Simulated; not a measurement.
# The unslipped end of a generalised stacking fault on (112) of a Nb-Li solid solution (54 atoms): geometry optimisation

Aim: bring the unslipped end of a generalised stacking fault on (112) of a Nb-Li solid solution (54 atoms) to a nearby minimum of the energy and see what moves.

Method: Kohn-Sham DFT, PBE, PAW (set soft_2), plane waves.

### 1. The starting structure

The cell holds 54 atoms: 30 Nb and 24 Li. Cell: a = 8.820 Å, b = 4.801 Å, c = 25.147 Å, α = 90.0°, β = 90.0°, γ = 90.0°. It derives from Nb and Li. Bcc Nb lattice (a = 3.3949 Å, the value set for the mixture), cell with z along [112], 3 x 1 x 3 periods; the third cell vector is tilted by 0.000 of 1/2<111> (its sense, twinning or antitwinning, isn't checked) and lengthened by 0.2 Å, so the stacking has no slip; displaced by a Gaussian of 0.01 Å; 24 of 54 Nb sites given to Li at random (lattice constant by Vegard's rule between Nb and Li).

Before any run, some limits are plain. The cell is under 6 Å thick along one periodic direction, so every atom has periodic images of itself close by, which move with it and show among its neighbours and in g(r). Atoms were free to move along the slip, so the relaxation can undo part or all of it. The host structure and its lattice constant were typed by rule, without a check against the phase diagram.

### 2. Single point at the start

The forces at the start show how far the geometry lies from a minimum of this functional.

input.yaml

```yaml
crystal:
  lattice:
    - [8.82021, 0.0, 0.0]
    - [0.0, 4.80111, 0.0]
    - [0.0, 0.0, 25.14732]
  atoms:
    - { symbol: Nb, position: [0.66826, 0.99947, 0.99218] }
    - { symbol: Nb, position: [0.33208, 0.00111, 0.99115] }
    - { symbol: Li, position: [0.00107, 0.00176, 0.9917] }
    - { symbol: Nb, position: [0.77874, 0.49721, 0.05379] }
    - { symbol: Nb, position: [0.44503, 0.50134, 0.05439] }
    - { symbol: Li, position: [0.11184, 0.50079, 0.05474] }
    - { symbol: Li, position: [0.88813, 0.00146, 0.10948] }
    - { symbol: Li, position: [0.55434, 0.00013, 0.11046] }
    - { symbol: Nb, position: [0.22073, 0.99986, 0.11033] }
    - { symbol: Nb, position: [0.66733, 0.49904, 0.16508] }
    - { symbol: Li, position: [0.33584, 0.5014, 0.16508] }
    - { symbol: Li, position: [0.99972, 0.49827, 0.1651] }
    - { symbol: Nb, position: [0.77847, 0.99869, 0.22063] }
    - { symbol: Nb, position: [0.44472, 0.00201, 0.21994] }
    - { symbol: Li, position: [0.11016, 0.99825, 0.21994] }
    - { symbol: Li, position: [0.8893, 0.50004, 0.27551] }
    - { symbol: Li, position: [0.55519, 0.49971, 0.27512] }
    - { symbol: Li, position: [0.2208, 0.50076, 0.27439] }
    - { symbol: Li, position: [0.66646, 0.00071, 0.33064] }
    - { symbol: Li, position: [0.33324, 0.00508, 0.33017] }
    - { symbol: Li, position: [0.00088, 0.99838, 0.3307] }
    - { symbol: Nb, position: [0.77815, 0.50104, 0.38487] }
    - { symbol: Nb, position: [0.44534, 0.49757, 0.3858] }
    - { symbol: Li, position: [0.10959, 0.49898, 0.38556] }
    - { symbol: Nb, position: [0.88938, 0.00098, 0.44071] }
    - { symbol: Nb, position: [0.55522, 0.00081, 0.44102] }
    - { symbol: Li, position: [0.22082, 0.00361, 0.44099] }
    - { symbol: Nb, position: [0.6658, 0.501, 0.49625] }
    - { symbol: Nb, position: [0.33298, 0.4988, 0.49601] }
    - { symbol: Li, position: [0.99872, 0.50142, 0.49596] }
    - { symbol: Nb, position: [0.7779, 0.99869, 0.55094] }
    - { symbol: Nb, position: [0.44291, 0.00473, 0.54988] }
    - { symbol: Nb, position: [0.11092, 0.00037, 0.55086] }
    - { symbol: Nb, position: [0.88908, 0.50211, 0.60604] }
    - { symbol: Li, position: [0.55488, 0.50218, 0.6064] }
    - { symbol: Li, position: [0.22128, 0.50218, 0.60614] }
    - { symbol: Nb, position: [0.66591, 0.99371, 0.6612] }
    - { symbol: Li, position: [0.33403, 0.99922, 0.66148] }
    - { symbol: Li, position: [3.0e-05, 0.00199, 0.66046] }
    - { symbol: Nb, position: [0.77797, 0.49864, 0.71581] }
    - { symbol: Li, position: [0.44631, 0.50163, 0.71604] }
    - { symbol: Nb, position: [0.11221, 0.50192, 0.71598] }
    - { symbol: Nb, position: [0.88983, 0.99908, 0.77107] }
    - { symbol: Nb, position: [0.55636, 0.99828, 0.77183] }
    - { symbol: Nb, position: [0.22377, 0.00102, 0.77176] }
    - { symbol: Nb, position: [0.66734, 0.50165, 0.82658] }
    - { symbol: Nb, position: [0.33126, 0.50277, 0.82574] }
    - { symbol: Li, position: [0.99967, 0.50352, 0.82697] }
    - { symbol: Nb, position: [0.77624, 0.00143, 0.88108] }
    - { symbol: Nb, position: [0.44511, 0.00151, 0.88147] }
    - { symbol: Nb, position: [0.10901, 0.00062, 0.88076] }
    - { symbol: Nb, position: [0.88883, 0.49809, 0.93645] }
    - { symbol: Li, position: [0.55461, 0.50147, 0.93643] }
    - { symbol: Li, position: [0.22223, 0.50072, 0.93671] }
kpoints:
  mp_grid: { grid: [2, 4, 1] }
hamiltonian:
  xc: pbe
scf:
  occupations: { method: fermi_dirac, width: 0.1 }
output:
  forces: true
```

On the command line:

```console
$ dft run input.yaml --threads 4 --pin off --max-ram 8192MiB --backend cpu --events-out ev --progress --plain --runs-dir out
```

Numbers of over 12 decimals in the logs are rounded to 6 here.

What it wrote:

```text
Engine: dft, aarch64-unknown-linux-gnu
Pseudopotentials: kind: paw
Pseudopotential: Nb, paw, valence charge 13, recommended cutoff 420 eV (normal), Nb.paw
Pseudopotential: Li, paw, valence charge 3, recommended cutoff 420 eV (normal), Li.paw
[... 5 lines on functional and potentials left out ...]
Crystal: 54 atoms, lattice volume = 1064.908 Å³
Basis set: ecut = 420 eV, 20757 PW (Γ), exchange–correlation on 120×72×360 points (8 copies of the dense FFT grid, shifted against one another)
Bands: 285, of which v1, the nominal top of the filled ones, is band 231 counted from 1 (230 counted from 0)
Symmetry: 1 space group operations
Space group: P1 (ITA 1), of the structure as read, at distance tolerance 1.0e-4 Å
k-points: 6 of 8 (time reversal used)
[... 5 lines on functional and potentials left out ...]
Initial density: superposition of atomic densities (neutral atoms: chi_scale 0, normalization atom), corrected by the library's trained network
Initial wavefunctions: pseudopotential atomic-orbital guess
Functional: x = pbe(κ = 0.804, μ = 0.219515), c = pbe(β = 0.066725)
SCF iter   1: F=—  HF=-141454.322170 eV  |F-HF|=—  |Δ(HF+E_count)|=         —  Δρ=8.62e-3  dr2=3.24e1  ethr=1.77e-3  ⟨swp⟩=10.3  Hψ=7785  notcnv=0
preconditioner: auto → Kerker (q_TF=auto, 2.374 Å⁻¹)  [metal: Δε(μ)=0.003 eV  Ē_g=2.513 eV  σ=0.100 eV  W_gap=0.01  n_scr=238 (ndim 8)  ℏωp=15.0 eV  f_vac=0.000  D(μ)=65.55/eV (n_scr^D=674)]
SCF iter   2: F=—  HF=-141454.162906 eV  |F-HF|=—  |Δ(HF+E_count)|=   1.59e-1  Δρ=3.69e-3  dr2=5.27e0  ethr=1.77e-3  ⟨swp⟩=1.0  Hψ=1968  notcnv=0
SCF iter   3: F=—  HF=-141454.117295 eV  |F-HF|=—  |Δ(HF+E_count)|=   4.56e-2  Δρ=8.96e-4  dr2=3.15e-2  ethr=1.14e-3  ⟨swp⟩=1.0  Hψ=1710  notcnv=0
SCF iter   4: F=—  HF=-141454.116532 eV  |F-HF|=—  |Δ(HF+E_count)|=   7.63e-4  Δρ=2.62e-4  dr2=3.55e-3  ethr=6.81e-6  ⟨swp⟩=2.0  Hψ=2104  notcnv=0
SCF iter   5: F=—  HF=-141454.116386 eV  |F-HF|=—  |Δ(HF+E_count)|=   1.46e-4  Δρ=8.79e-5  dr2=2.95e-4  ethr=7.69e-7  ⟨swp⟩=1.3  Hψ=1713  notcnv=0
SCF iter   6: F=—  HF=-141454.116366 eV  |F-HF|=—  |Δ(HF+E_count)|=   1.97e-5  Δρ=2.71e-5  dr2=2.82e-5  ethr=6.39e-8  ⟨swp⟩=2.0  Hψ=2122  notcnv=0
SCF iter   7: F=—  HF=-141454.116190 eV  |F-HF|=—  |Δ(HF+E_count)|=   1.76e-4  Δρ=9.76e-6  dr2=3.33e-6  ethr=6.11e-9  ⟨swp⟩=2.0  Hψ=3031  notcnv=0
SCF iter   8: F=—  HF=-141454.116190 eV  |F-HF|=—  |Δ(HF+E_count)|=   1.80e-7  Δρ=3.11e-6  dr2=3.52e-7  ethr=7.21e-10  ⟨swp⟩=2.0  Hψ=2192  notcnv=0
SCF iter   9: F=-141454.116190 eV  HF=-141454.116190 eV  |F-HF|=3.08e-8  |Δ(HF+E_count)|=   2.47e-8  Δρ=1.04e-6  dr2=4.06e-8  ethr=2.16e-11  ⟨swp⟩=3.3  Hψ=4263  notcnv=0
SCF 1 converged in 9 iterations: F = -141454.116190 eV  dr2 = 4.06e-8
  greatest PAW one-centre occupation: 1.000 electrons in one spin orbital (limit 2), on the Li atom at site 47 (counted from 0), in its partial waves of l = 0
SCF converged after 9 iterations
Free energy (F): -141454.116190 eV
Harris-Foulkes:  -141454.116190 eV  (|F-HF|=3.08e-8)
Internal energy: -141451.993745 eV  (E = F + TS)
E sigma→0 (E₀):  -141453.054967 eV
Entropy (-TS):   -2.122445 eV (-39.305 meV/atom)
Fermi energy:    9.209354 eV
--- Per-component energies (eV) ---
  E_band       = -6983.973700
  E_kinetic    = 12199.467929
  E_local      = -53646.954287  (includes V_loc(G=0)·N_el)
  E_nonlocal   = 2819.670041
  E_hartree    = 20888.951569
  E_xc         = -5440.043462
  E_vxc        = -6607.779547  (∫ρ·V_xc dr)
  E_paw        = -92704.208470  (= ΣΔE_a)
  E_vpaw       = -3526.264860  (= ΣTr[D̂ρ^β])
  E_aug_tail   = 0.000572  (compensation charges beyond the density's cutoff)
  E_ewald      = -25568.877636
  E_smearing   = -2.122445  (= −TS)
  E_closure    = 0.000000  (closes the sum)
  Σ components = -141454.116190   (vs F -141454.116190, Δ=0.00e0)
--- Forces (eV/Å), atoms counted from 1 ---
  atom   1  Nb    -0.58643976     0.01959904     0.14029754
  atom   2  Nb     0.89854397    -0.00577037     1.23544787
  atom   3  Li    -0.12434220    -0.03001219     0.38022186
  atom   4  Nb    -1.19847939     0.04946590    -0.91789037
  atom   5  Nb     0.53397338    -0.01636045    -0.33248947
  atom   6  Li     0.12222095    -0.00616403    -0.36622971
  atom   7  Li    -0.27395579    -0.04077638    -0.01547743
  atom   8  Li     0.26112061     0.00048518    -0.24664518
  atom   9  Nb     1.80381049     0.01965387    -0.82784978
  atom  10  Nb    -0.51698911    -0.01059608     0.30553163
  atom  11  Li    -0.23658850    -0.00511685     0.06444283
  atom  12  Li     0.05559791     0.00999466    -0.11296813
  atom  13  Nb    -2.03052191     0.01925060    -1.04567292
  atom  14  Nb     1.73802255    -0.01156498    -1.29668635
[...]
atom  53  Li    -0.13916367    -0.01136890     0.26922749
  atom  54  Li     0.25188421     0.00117843     0.16343016
  max |Σ_I F_I| component: 5.76e-5 eV/Å
```

Wall time 52 s (4 threads of Arm Neoverse V2, shared host); peak memory 4.7 GiB; 3 min of CPU time.

The column dr2 measures how far the density is from self-consistency, as an energy; F and HF (Harris–Foulkes) agree once it is small.

Read from the output:

* free energy: -141454.1162 eV
* free energy per atom: -2619.5207 eV/atom
* SCF cycles: 9
* r.m.s. force component: 0.4993 eV/Å
* longest force: 2.424 eV/Å
* Fermi energy: 9.209 eV

The r.m.s. force component of 0.50 eV/Å sets the starting point.

Length of the force by element:

```csv
element,coordination,atoms,mean length of the force (eV/Å),spread,least,most
Li,all,24,0.237,0.0928,0.084,0.401
Nb,all,30,0.911,0.681,0.133,2.42
```

### 3. Relaxation

The atoms are relaxed in the fixed cell, aiming at the force tolerance of the input.

input.yaml, as its differences from that of step 2:

```diff
@@ -15 +15,4 @@
   forces: true
+relax:
+  f_tol: 0.03
+  max_steps: 80
```

What it wrote:

```text
[...]
Crystal: 54 atoms, lattice volume = 1064.908 Å³
Basis set: ecut = 420 eV, 20757 PW (Γ), exchange–correlation on 120×72×360 points (8 copies of the dense FFT grid, shifted against one another)
Bands: 285, of which v1, the nominal top of the filled ones, is band 231 counted from 1 (230 counted from 0)
Symmetry: 1 space group operations
[...]
k-points: 6 of 8 (time reversal used)
[...]
SCF iter   1: F=—  HF=-141454.322166 eV  |F-HF|=—  |Δ(HF+E_count)|=         —  Δρ=8.62e-3  dr2=3.24e1  ethr=1.77e-3  ⟨swp⟩=10.3  Hψ=7785  notcnv=0
[...]
SCF iter   7: F=-141454.116187 eV  HF=-141454.116190 eV  |F-HF|=2.64e-6  |Δ(HF+E_count)|=   1.27e-6  Δρ=9.69e-6  dr2=3.45e-6  ethr=4.87e-9  ⟨swp⟩=3.0  Hψ=3744  notcnv=0
SCF 1 converged in 7 iterations: F = -141454.116187 eV  dr2 = 3.45e-6
[...]
relax step   1: F+E_penalty+E_count = -141454.11618731 eV  Δ(F+E_penalty+E_count) = +0.000e0 eV  max|allowed force component| = 2.031e0 eV/Å  Δτ_max = 0.0000 Å  (7 SCF iters, dr2 threshold 2.25e-5 eV, accepted)
[...]
relax step   2: F+E_penalty+E_count = -141456.85745158 eV  Δ(F+E_penalty+E_count) = -2.741e0 eV  max|allowed force component| = 1.362e0 eV/Å  Δτ_max = 0.1950 Å  (6 SCF iters, dr2 threshold 1.00e-4 eV, accepted)
[...]
relax step   3: F+E_penalty+E_count = -141458.45277406 eV  Δ(F+E_penalty+E_count) = -1.595e0 eV  max|allowed force component| = 8.595e-1 eV/Å  Δτ_max = 0.1970 Å  (6 SCF iters, dr2 threshold 1.00e-4 eV, accepted)
relax step   4: F+E_penalty+E_count = -141459.36735125 eV  Δ(F+E_penalty+E_count) = -9.146e-1 eV  max|allowed force component| = 5.128e-1 eV/Å  Δτ_max = 0.1947 Å  (6 SCF iters, dr2 threshold 1.00e-4 eV, accepted)
relax step   5: F+E_penalty+E_count = -141459.87406537 eV  Δ(F+E_penalty+E_count) = -5.067e-1 eV  max|allowed force component| = 3.279e-1 eV/Å  Δτ_max = 0.1950 Å  (6 SCF iters, dr2 threshold 9.36e-5 eV, accepted)
relax step   6: F+E_penalty+E_count = -141460.23830401 eV  Δ(F+E_penalty+E_count) = -3.642e-1 eV  max|allowed force component| = 2.083e-1 eV/Å  Δτ_max = 0.1946 Å  (6 SCF iters, dr2 threshold 3.83e-5 eV, accepted)
relax step   7: F+E_penalty+E_count = -141460.43685393 eV  Δ(F+E_penalty+E_count) = -1.985e-1 eV  max|allowed force component| = 3.848e-1 eV/Å  Δτ_max = 0.1951 Å  (7 SCF iters, dr2 threshold 1.75e-5 eV, accepted)
relax step   8: F+E_penalty+E_count = -141460.53138490 eV  Δ(F+E_penalty+E_count) = -9.453e-2 eV  max|allowed force component| = 3.348e-1 eV/Å  Δτ_max = 0.1732 Å  (6 SCF iters, dr2 threshold 5.98e-5 eV, accepted)
relax step   9: F+E_penalty+E_count = -141460.59679117 eV  Δ(F+E_penalty+E_count) = -6.541e-2 eV  max|allowed force component| = 2.233e-1 eV/Å  Δτ_max = 0.0841 Å  (6 SCF iters, dr2 threshold 8.49e-5 eV, accepted)
relax step  10: F+E_penalty+E_count = -141460.64443947 eV  Δ(F+E_penalty+E_count) = -4.765e-2 eV  max|allowed force component| = 1.875e-1 eV/Å  Δτ_max = 0.0907 Å  (6 SCF iters, dr2 threshold 2.22e-5 eV, accepted)
relax step  11: F+E_penalty+E_count = -141460.70351692 eV  Δ(F+E_penalty+E_count) = -5.908e-2 eV  max|allowed force component| = 2.054e-1 eV/Å  Δτ_max = 0.1960 Å  (6 SCF iters, dr2 threshold 1.56e-5 eV, accepted)
relax step  12: F+E_penalty+E_count = -141460.75515619 eV  Δ(F+E_penalty+E_count) = -5.164e-2 eV  max|allowed force component| = 2.273e-1 eV/Å  Δτ_max = 0.1921 Å  (6 SCF iters, dr2 threshold 2.98e-5 eV, accepted)
relax step  13: F+E_penalty+E_count = -141460.81459835 eV  Δ(F+E_penalty+E_count) = -5.944e-2 eV  max|allowed force component| = 2.278e-1 eV/Å  Δτ_max = 0.1949 Å  (6 SCF iters, dr2 threshold 5.17e-5 eV, accepted)
relax step  14: F+E_penalty+E_count = -141460.87437125 eV  Δ(F+E_penalty+E_count) = -5.977e-2 eV  max|allowed force component| = 1.206e-1 eV/Å  Δτ_max = 0.1946 Å  (6 SCF iters, dr2 threshold 5.19e-5 eV, accepted)
relax step  15: F+E_penalty+E_count = -141460.91447505 eV  Δ(F+E_penalty+E_count) = -4.010e-2 eV  max|allowed force component| = 2.755e-1 eV/Å  Δτ_max = 0.1941 Å  (7 SCF iters, dr2 threshold 4.07e-6 eV, accepted)
relax step  16: F+E_penalty+E_count = -141460.95251205 eV  Δ(F+E_penalty+E_count) = -3.804e-2 eV  max|allowed force component| = 2.480e-1 eV/Å  Δτ_max = 0.1945 Å  (6 SCF iters, dr2 threshold 2.13e-5 eV, accepted)
relax step  17: F+E_penalty+E_count = -141460.98599587 eV  Δ(F+E_penalty+E_count) = -3.348e-2 eV  max|allowed force component| = 2.096e-1 eV/Å  Δτ_max = 0.1476 Å  (6 SCF iters, dr2 threshold 4.99e-5 eV, accepted)
relax step  18: F+E_penalty+E_count = -141461.09027806 eV  Δ(F+E_penalty+E_count) = -1.043e-1 eV  max|allowed force component| = 5.420e-1 eV/Å  Δτ_max = 0.1987 Å  (6 SCF iters, dr2 threshold 3.14e-5 eV, accepted)
relax step  19: F+E_penalty+E_count = -141461.33041272 eV  Δ(F+E_penalty+E_count) = -2.401e-1 eV  max|allowed force component| = 7.589e-1 eV/Å  Δτ_max = 0.1944 Å  (6 SCF iters, dr2 threshold 1.00e-4 eV, accepted)
relax step  20: F+E_penalty+E_count = -141461.59337869 eV  Δ(F+E_penalty+E_count) = -2.630e-1 eV  max|allowed force component| = 3.396e-1 eV/Å  Δτ_max = 0.1940 Å  (6 SCF iters, dr2 threshold 1.00e-4 eV, accepted)
relax step  21: F+E_penalty+E_count = -141461.78064667 eV  Δ(F+E_penalty+E_count) = -1.873e-1 eV  max|allowed force component| = 4.812e-1 eV/Å  Δτ_max = 0.1950 Å  (6 SCF iters, dr2 threshold 2.31e-5 eV, accepted)
relax step  22: F+E_penalty+E_count = -141461.90547224 eV  Δ(F+E_penalty+E_count) = -1.248e-1 eV  max|allowed force component| = 1.486e-1 eV/Å  Δτ_max = 0.1916 Å  (6 SCF iters, dr2 threshold 4.64e-5 eV, accepted)
[...]
relax step  23: F+E_penalty+E_count = -141461.95173735 eV  Δ(F+E_penalty+E_count) = -4.627e-2 eV  max|allowed force component| = 3.122e-1 eV/Å  Δτ_max = 0.2000 Å  (7 SCF iters, dr2 threshold 2.11e-6 eV, accepted)
relax step  24: F+E_penalty+E_count = -141461.97832959 eV  Δ(F+E_penalty+E_count) = -2.659e-2 eV  max|allowed force component| = 1.483e-1 eV/Å  Δτ_max = 0.0820 Å  (6 SCF iters, dr2 threshold 9.30e-6 eV, accepted)
relax step  25: F+E_penalty+E_count = -141461.98939045 eV  Δ(F+E_penalty+E_count) = -1.106e-2 eV  max|allowed force component| = 7.243e-2 eV/Å  Δτ_max = 0.0400 Å  (6 SCF iters, dr2 threshold 4.96e-6 eV, accepted)
relax step  26: F+E_penalty+E_count = -141461.99401397 eV  Δ(F+E_penalty+E_count) = -4.624e-3 eV  max|allowed force component| = 2.629e-2 eV/Å  Δτ_max = 0.0294 Å  (6 SCF iters, dr2 threshold 1.18e-6 eV, accepted)
relax step  27: F+E_penalty+E_count = -141461.99401425 eV  Δ(F+E_penalty+E_count) = -2.789e-7 eV  max|allowed force component| = 2.632e-2 eV/Å  Δτ_max = 0.0000 Å  (6 SCF iters, accepted)
[...]
relax step  28: F+E_penalty+E_count = -141461.99665833 eV  Δ(F+E_penalty+E_count) = -2.644e-3 eV  max|allowed force component| = 2.348e-2 eV/Å  Δτ_max = 0.0480 Å  (8 SCF iters, accepted)
SCF converged after 8 iterations
Free energy (F): -141461.996658 eV
[...]
Internal energy: -141460.380718 eV  (E = F + TS)
E sigma→0 (E₀):  -141461.188688 eV
Entropy (-TS):   -1.615941 eV (-29.925 meV/atom)
Fermi energy:    9.319623 eV
[...]
--- Forces (eV/Å), atoms counted from 1 ---
  atom   1  Nb     0.01012823    -0.00012544     0.00377577
  atom   2  Nb     0.00353158     0.00001308    -0.00419627
  atom   3  Li     0.00120084     0.00001624    -0.00187889
  atom   4  Nb    -0.00535431     0.00004278    -0.00733659
  atom   5  Nb    -0.00370830     0.00008508     0.00616027
  atom   6  Li    -0.00504776    -0.00003594    -0.00482673
  atom   7  Li    -0.00280975     0.00003710     0.00461590
  atom   8  Li     0.00014007    -0.00001008    -0.00313522
  atom   9  Nb    -0.01563171     0.00001756    -0.00477173
  atom  10  Nb     0.00837465     0.00002537     0.00341426
  atom  11  Li     0.00197813    -0.00003789     0.00215183
  atom  12  Li     0.00205941    -0.00002069    -0.00107740
  atom  13  Nb     0.00591789    -0.00011514    -0.01065616
  atom  14  Nb    -0.00261435     0.00005331     0.01026381
[...]
atom  53  Li     0.00639151     0.00002389     0.00443869
  atom  54  Li     0.00006168     0.00006083     0.00208269
  max |Σ_I F_I| component: 4.30e-5 eV/Å
--- Relaxed structure (28 steps of the walk, 28 accepted, 0 SCFs on fresh bases) ---
  F+E_penalty+E_count = -141461.99665833 eV   max|allowed force component| = 2.348e-2 eV/Å
  atoms:
    - { symbol: Nb, position: [0.616766, 1.000502, 0.982619] }
    - { symbol: Nb, position: [0.310951, 0.000498697, 0.986633] }
    - { symbol: Li, position: [-0.044193, 0.000496579, 0.983848] }
    - { symbol: Nb, position: [0.722323, 0.500498, 0.038723] }
[...]
- { symbol: Li, position: [0.173146, 0.500500, 0.933992] }
```

Run time: 19 min. Hardware: 4 threads; peak memory 4.7 GiB; 69 min of CPU time.

Relaxation path (22 of 28):

```csv
step,energy less that of the first step (eV),largest force component (eV/Å)
1,0.0000,2.0306
2,-2.7413,1.3620
4,-5.2512,0.5128
5,-5.7579,0.3279
6,-6.1221,0.2083
7,-6.3207,0.3848
9,-6.4806,0.2233
10,-6.5283,0.1875
11,-6.5873,0.2054
13,-6.6984,0.2278
14,-6.7582,0.1206
15,-6.7983,0.2755
16,-6.8363,0.2480
18,-6.9741,0.5420
19,-7.2142,0.7589
20,-7.4772,0.3396
22,-7.7893,0.1486
23,-7.8355,0.3122
24,-7.8621,0.1483
25,-7.8732,0.0724
27,-7.8778,0.0263
28,-7.8805,0.0235
```

The atoms that moved most (Å):

```csv
atom,dx,dy,dz,length
Nb9,2.522,0.003,-0.579,2.587
Li7,2.549,-0.005,-0.336,2.571
Li8,2.500,0.002,-0.428,2.536
Nb13,-0.731,0.009,-0.593,0.941
Nb10,-0.663,0.007,-0.492,0.825
Nb52,-0.802,0.012,0.072,0.805
Li11,-0.592,-0.004,-0.443,0.739
Li53,-0.699,-0.005,-0.186,0.723
```

The relaxation changed the energy by -146 meV/atom, and atoms moved by 0.77 Å r.m.s., 2.6 Å at most.

[end of part 1 of 2]

[Logs are printed without paths, hosts, clocks, repeated set-up lines and the standing remarks that a program may print on its own settings, such as how far it seeks lower states.]

[Hosts, paths, dates, database ids (printed as entryN), source tags and the programs' standing remarks are cut or masked in the printed files.]
